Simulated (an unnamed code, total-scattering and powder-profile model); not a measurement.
**What does this PDF say?**

The sample is crystalline TiBeGa. G(r) = 4πr[ρ(r) − ρ₀] is calculated in real space: each pair gives a Gaussian of variance (Ui + Uj)(1 − δ₂/r² + Qbroad²r²) and weight bi bj/⟨b⟩², damped by exp(−(Qdamp r)²/2) and cut at Qmax. Settings: X-ray weights (bi = Z), Uiso Ga 0.0141, Ti 0.0145, Be 0.0165 Å², Qmax 24 Å⁻¹, Qdamp 0.045 Å⁻¹, Qbroad 0.017 Å⁻¹, δ₂ 2 Å², r up to 15.0 Å.

| r (Å) | G (Å⁻²) |
| --- | --- |
| 0.90 | -0.84 |
| 1.10 | -1.03 |
| 1.20 | -1.12 |
| 1.40 | -1.31 |
| 1.50 | -1.40 |
| 1.70 | -1.59 |
| 1.80 | -1.68 |
| 2.00 | -1.77 |
| 2.20 | -1.33 |
| 2.30 | -1.16 |
| 2.50 | 0.55 |
| 2.60 | 3.70 |
| 2.80 | 6.17 |
| 3.00 | 0.96 |
| 3.10 | -0.99 |
| 3.30 | -2.85 |
| 3.40 | -3.01 |
| 3.60 | -2.33 |
| 3.70 | -1.24 |
| 3.90 | 1.69 |
| 4.10 | -0.28 |
| 4.20 | -2.23 |
| 4.40 | -3.51 |
| 4.50 | -2.84 |
| 4.70 | 2.69 |
| 4.80 | 7.21 |
| 5.00 | 9.01 |
| 5.20 | -0.15 |
| 5.30 | -2.94 |
| 5.50 | -4.35 |
| 5.60 | -4.52 |
| 5.80 | -3.96 |
| 6.00 | -1.17 |
| 6.10 | 1.27 |
| 6.30 | 3.59 |
| 6.40 | 1.70 |
| 6.60 | -2.48 |
| 6.70 | -2.56 |
| 6.90 | -0.88 |
| 7.10 | 0.54 |
| 7.20 | 1.05 |
| 7.40 | 4.12 |
| 7.50 | 4.99 |
| 7.70 | 1.22 |
| 7.90 | -2.33 |
| 8.00 | -3.42 |
| 8.20 | -1.97 |
| 8.30 | 0.69 |
| 8.50 | 2.18 |
| 8.60 | 0.27 |
| 8.80 | -2.50 |
| 9.00 | -1.54 |
| 9.10 | -0.54 |
| 9.30 | 0.81 |
| 9.40 | 1.08 |
| 9.60 | 1.23 |
| 9.70 | 1.29 |
| 9.90 | 1.26 |
| 10.10 | 0.02 |
| 10.20 | -1.38 |
| 10.40 | -2.76 |
| 10.50 | -2.44 |
| 10.70 | -0.09 |
| 10.90 | 3.88 |
| 11.00 | 3.52 |
| 11.20 | -0.35 |
| 11.30 | -2.21 |
| 11.50 | -4.55 |
| 11.60 | -4.27 |
| 11.80 | 0.84 |

**Question.** Assign the peaks at low r and give the coordination.

| maximum (Å) | G (Å⁻²) | heaviest pairs near it |
| --- | --- | --- |
| 2.74 | 6.7 | Ga–Ti 2.724 Å, 6 per Ga on average |
| 3.94 | 1.8 | Ga–Ga 3.959 Å, 6 per Ga on average; Ti–Ti 3.959 Å, 6 per Ti on average |

Weights bi bj/⟨b⟩² an atom pair: Ga–Ga 2.66, Ga–Ti 1.89, Ga–Be 0.34, Ti–Ti 1.34, Ti–Be 0.24, Be–Be 0.04.

Further pairs under 3.3 Å, not among the heaviest above: Ga–Be 2.286 Å, 3 per Ga; Ti–Be 2.724 Å, 6 per Ti; Ga–Ga 2.963 Å, 2 per Ga; Ti–Ti 2.963 Å, 2 per Ti; Be–Be 2.963 Å, 2 per Be.

Below the shortest distance G follows −4πρ₀r with ρ₀ = 0.0746 Å⁻³, a slope of -0.937 Å⁻³. The cut at Qmax adds ripples of period 2π/Qmax = 0.26 Å.

The structure:

Space group P-6m2 (no. 187), a = 3.9594 Å, c = 2.9628 Å.

| site | atom | x | y | z |
| --- | --- | --- | --- | --- |
| 1f | Ga | 2/3 | 1/3 | 1/2 |
| 1a | Ti | 0 | 0 | 0 |
| 1d | Be | 1/3 | 2/3 | 1/2 |

The structure is made up (other elements in a known structure type) and was relaxed with DFT (PBE) in that symmetry; it need not be stable.

Measured cost: 11 s on 4 threads of Arm Neoverse V1, shared host (unnamed code, cell relaxation, PBE, TiBeGa, 3 atoms, k-mesh 9×9×7, cutoff 420 eV).

[A formula made up here can match a known compound.]
